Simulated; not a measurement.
# Hubbard U and Hund's J across 1H sheet with S

How do U, J and the bare interaction change with metal and anion across 1H sheet with S, for one kind of target window (d + anion p)?

Gaps and energies not marked as measured are computed: unnamed code, constrained RPA on non-magnetic parents, plane waves, PAW.

In doubt: RPA on norm-conserving files with a d shell is listed as unsure (in some of the runs), so the values of those runs are not to be relied on.

**1. Method**

The program's search for lower electronic states was switched off, so nothing shows that the parent states are the lowest. For each crystal the target bands are projected on local orbitals, and the static interaction is screened in the RPA by all transitions but those within the target. U, U′ and J are Kanamori means over the shell.

The input for TiS2 (1H sheet):

```yaml
crystal:
  lattice:
    - [-2.89430591, 1.6710283, 0.0]
    - [0.0, -3.34205659, 0.0]
    - [0.0, 0.0, 30.0017365]
  atoms:
    - { symbol: Ti, position: [0.0, 0.0, 0.3131624804] }
    - { symbol: S, position: [0.3333333333, 0.6666666667, 0.363427911] }
    - { symbol: S, position: [0.3333333333, 0.6666666667, 0.2628970498] }
  periodic: [true, true, false]
kpoints:
  mp_grid: { grid: [12, 12, 1] }
hamiltonian:
  xc: pbe
scf:
  occupations: { method: gaussian, width: 0.08 }
  n_extra_bands: 19
  max_iter: 150
  lower_state_search: "off"
output:
  crpa:
    kmesh: [6, 6, 1]
    target_bands: [v6, c5]
    projections: [{ species: Ti, l: d, shell: 3 }, { species: S, l: p, shell: 3 }]
  local_orbitals:
    kmesh: [12, 12, 1]
    orbitals: [{ species: Ti, l: d, shell: 3 }, { species: S, l: p, shell: 3 }]
    window: { bands: [v6, c5] }
    seedname: lo
```

**2. The series**

| crystal | shell | start | response mesh | electrons in window | width W (eV) | bare V (eV) | U (eV) | J (eV) | U/V | U/W | time |
| --- | --- | --- | --- | --- | --- | --- | --- | --- | --- | --- | --- |
| TiS2 (1H sheet) | Ti d | PBE | 6×6×1 | 12.0 | 8.78 | 16.67 | 9.31 | 0.46 | 0.56 | 1.1 | 6.8 min |
| VS2 (1H sheet) | V d | PBE | 6×6×1 | 13.0 | 9.41 | 18.11 | 9.23 | 0.50 | 0.51 | 1.0 | 6.6 min |
| MnS2 (1H sheet) | Mn d | LDA | 6×6×1 | 15.0 | 10.20 | 20.57 | 8.45 | 0.57 | 0.41 | 0.8 | 10 min |
| ZrS2 (1H sheet) | Zr d | PBE | 6×6×1 | 12.0 | 9.48 | 11.48 | 6.69 | 0.33 | 0.58 | 0.7 | 8.7 min |
| TcS2 (1H sheet) | Tc d | PBEsol | 6×6×1 | 15.0 | 10.10 | 14.29 | 6.69 | 0.40 | 0.47 | 0.7 | 4.9 min |
| WS2 (1H sheet) | W d | LDA | 6×6×1 | 14.0 | 12.57 | 12.07 | 6.01 | 0.35 | 0.50 | 0.5 | 2.4 min |
| ReS2 (1H sheet) | Re d | LDA | 6×6×1 | 15.0 | 12.40 | 12.89 | 5.73 | 0.37 | 0.44 | 0.5 | 5.6 min |

**3. One more member**

MoS2 (1H sheet) has a window 11.1 eV wide with 14.0 electrons and a bare V of 13.3 eV.

**Question.** What U and J would the series suggest, and what came out?

The nearest members by anion, row and atomic number, TcS2 (1H sheet) and ZrS2 (1H sheet), keep 53 % of V, which suggests U near 7.0 eV. The run gave U = 6.73 eV and J = 0.38 eV.

**4. What came out**

```
TiS2 (1H sheet) : U 9.31 eV, J 0.46 eV
VS2 (1H sheet)  : U 9.23 eV, J 0.50 eV
MnS2 (1H sheet) : U 8.45 eV, J 0.57 eV
ZrS2 (1H sheet) : U 6.69 eV, J 0.33 eV
MoS2 (1H sheet) : U 6.73 eV, J 0.38 eV
TcS2 (1H sheet) : U 6.69 eV, J 0.40 eV
WS2 (1H sheet)  : U 6.01 eV, J 0.35 eV
ReS2 (1H sheet) : U 5.73 eV, J 0.37 eV
```

U runs from 5.73 eV (ReS2 (1H sheet)) to 9.31 eV (TiS2 (1H sheet)), and the share of the bare interaction that survives from 41 to 58 %. By row, the means over the first table are V 18.4 and J 0.51 eV (3d, 3 crystals), V 12.9 and J 0.37 eV (4d, 2 crystals) and V 12.5 and J 0.36 eV (5d, 2 crystals). The rows hold different fillings, which move V as well. Still, both heavier rows lie under 3d, whose shell is the most compact. Along the 3d row with S the bare V rises as the shell contracts, and U falls, since screening grows faster. J keeps 78 % of its bare value on average, far more than U does. The parent state is non-magnetic and the interaction static (zero frequency); U depends on the window and the orbitals, so it belongs to this model alone. Cells that were relaxed were relaxed without spin, which shrinks those whose real ions carry large moments. Spin-orbit coupling, which is strong for atoms this heavy, is left out.

Measured cost of this study's runs, whether or not they are used above (3 atoms), on shared hosts:

| run | level | formula | k-mesh | cutoff | screening k-mesh | empty bands | hardware | runs | wall time |
| --- | --- | --- | --- | --- | --- | --- | --- | --- | --- |
| cell relaxation | LDA | WS2 | 9×9×1 | 420 eV | – | – | 8 threads of Arm Neoverse V2 | 1 | 4.4 s |
| SCF and bands | LDA | WS2 | 12×12×1 | 420 eV | – | – | 8 threads of Arm Neoverse V2 | 1 | 6 s |
| SCF and constrained RPA | LDA | WS2 | 12×12×1 | 420 eV to 952.4 eV | 3×3×1 to 9×9×1 | – | 8 threads of Arm Neoverse V2 | 4 | 21 s to 9.5 min each |
| SCF and constrained RPA (altered settings) | LDA | WS2 | 12×12×1 | 420 eV | 6×6×1 | 26 to 52 | 8 threads of Arm Neoverse V2 | 2 | 13 to 24 s each |
| SCF and constrained RPA (altered settings) | LDA, spin-polarised | WS2 | 12×12×1 | 420 eV | 6×6×1 | – | 8 threads of Arm Neoverse V2 | 1 | 4.4 min |
| SCF and constrained RPA | PBEsol | WS2; TcS2 | 9×9×1 to 12×12×1 | 420 eV to 1142.9 eV | 3×3×1 to 6×6×1 | – | 8 threads of Arm Neoverse V2 | 6 | 40 s to 14 min each |
| cell relaxation | LDA | MnS2; ReS2 | 9×9×1 | 420 eV | – | – | 4 threads of Arm Neoverse V1 | 2 | 11 to 17 s each |
| SCF and bands | LDA | MnS2; ReS2 | 12×12×1 | 420 eV | – | – | 4 threads of Arm Neoverse V1 | 2 | 13 to 16 s each |
| SCF and constrained RPA | LDA | MnS2; ReS2; ZrS2 | 12×12×1 | 420 eV to 560 eV | 6×6×1 to 9×9×1 | – | 4 threads of Arm Neoverse V1 | 10 | 2.8 to 23 min each |
| SCF and constrained RPA (altered settings) | LDA | MnS2; ReS2 | 12×12×1 | 420 eV | 6×6×1 | 28 | 4 threads of Arm Neoverse V1 | 2 | 27 to 33 s each |
| cell relaxation | PBE | VS2 | 9×9×1 | 420 eV | – | – | 4 threads of Arm Neoverse V2 | 1 | 7.8 s |
| SCF and bands | PBE | VS2 | 12×12×1 | 420 eV | – | – | 4 threads of Arm Neoverse V2 | 1 | 11 s |
| SCF and constrained RPA | PBE | VS2 | 12×12×1 | 420 eV | 3×3×1 to 9×9×1 | – | 4 threads of Arm Neoverse V2 | 7 | 24 s to 6.6 min each |
| SCF and constrained RPA (altered settings) | PBE | VS2 | 12×12×1 | 420 eV | 1×1×1 to 6×6×1 | various | 4 threads of Arm Neoverse V2 | 2 | 10 to 11 s each |
| cell relaxation | PBEsol | MoS2 | 9×9×1 | 420 eV | – | – | 4 threads of Arm Neoverse V1 | 1 | 8.7 s |
| SCF and bands | PBEsol | MoS2; TcS2 | 12×12×1 | 420 eV to 500 eV | – | – | 4 threads of Arm Neoverse V1 | 2 | 14 to 22 s each |
| SCF and constrained RPA | PBEsol | MoS2; TcS2 | 12×12×1 | 420 eV to 1088.5 eV | 3×3×1 to 9×9×1 | – | 4 threads of Arm Neoverse V1 | 12 | 30 s to 9.4 min each |
| cell relaxation | PBE | TiS2; ZrS2 | 9×9×1 | 420 eV | – | – | 4 threads of Arm Neoverse V1 | 2 | 7.6 to 12 s each |
| SCF and bands | PBE | TiS2; ZrS2 | 12×12×1 | 420 eV | – | – | 4 threads of Arm Neoverse V1 | 2 | 15 to 17 s each |
| SCF and constrained RPA | PBE | TiS2; ZrS2 | 12×12×1 | 420 eV to 1155 eV | 3×3×1 to 9×9×1 | – | 4 threads of Arm Neoverse V1 | 13 | 42 s to 10 min each |
| SCF and constrained RPA (altered settings) | PBE | TiS2; ZrS2 | 12×12×1 | 420 eV | 6×6×1 | 24 to 48 | 4 threads of Arm Neoverse V1 | 2 | 44 to 53 s each |
| cell relaxation | PBEsol | TcS2 | 9×9×1 | 500 eV | – | – | 8 threads of Arm Neoverse V2 | 1 | 7.1 s |
| SCF and bands | PBEsol | TcS2 | 9×9×1 | 500 eV | – | – | 8 threads of Arm Neoverse V2 | 1 | 9.5 s |
| SCF and constrained RPA (altered settings) | PBEsol | TcS2 | 9×9×1 | 500 eV | 6×6×1 | 28 | 8 threads of Arm Neoverse V2 | 1 | 21 s |
| SCF and constrained RPA (altered settings) | PBEsol | TcS2 | 12×12×1 | 500 eV | 6×6×1 | 28 | 4 threads of Arm Neoverse V1 | 1 | 43 s |

[Logs are printed without paths, hosts, clocks, repeated set-up lines and the standing remarks that a program may print on its own settings, such as how far it seeks lower states.]

[Hosts, paths, dates, database ids (printed as entryN), source tags and the programs' standing remarks are cut or masked in the printed files.]
